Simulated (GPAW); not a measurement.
Records of electronic-structure calculations.

```cif
data_ta5h
_symmetry_space_group_name_H-M 'P 1'
_symmetry_Int_Tables_number 1
_cell_length_a 3.3100
_cell_length_b 3.3100
_cell_length_c 25.1200
_cell_angle_alpha 90.000
_cell_angle_beta 90.000
_cell_angle_gamma 90.000
_cell_volume 275.22
loop_
_atom_site_label
_atom_site_type_symbol
_atom_site_fract_x
_atom_site_fract_y
_atom_site_fract_z
_atom_site_occupancy
Ta1 Ta 0.00000 0.00000 0.35828 1
Ta2 Ta 0.50000 0.50000 0.42416 1
Ta3 Ta 0.00000 0.00000 0.49008 1
Ta4 Ta 0.50000 0.50000 0.55799 1
Ta5 Ta 0.00000 0.00000 0.61622 1
H6 H 0.50000 0.50000 0.63671 1
_calc_subject 'Work function of H/Ta(100) at several levels'
_calc_method 'GPAW, PAW setups; slab in vacuum (and 2 further levels or steps)'
_calc_program 'GPAW 26.7.0'
_calc_settings_of_one_run 'mode pw, cutoff 500 eV, PBE, k mesh (10, 10), fermi-dirac smearing, smearing width 0.1 eV, nbands 160, dipole on, probe 6.8 Å'
_calc_cost '10 runs, 2 h in all on 1 thread of Arm Neoverse V1, shared host (the runs of this entry)'
_calc_notes 'The in-plane lattice was kept as typed, which isn’t the functional’s own and leaves some strain; spin-orbit coupling and temperature are left out.'
_calc_work_function_upper_and_lower_face '3.664 and 3.953 eV'
_calc_dipole_along_the_normal '0.0174 e Å'
```

[Logs are printed without paths, hosts, clocks, repeated set-up lines and the standing remarks that a program may print on its own settings, such as how far it seeks lower states.]

[Hosts, paths, dates, database ids (printed as entryN), source tags and the programs' standing remarks are cut or masked in the printed files.]
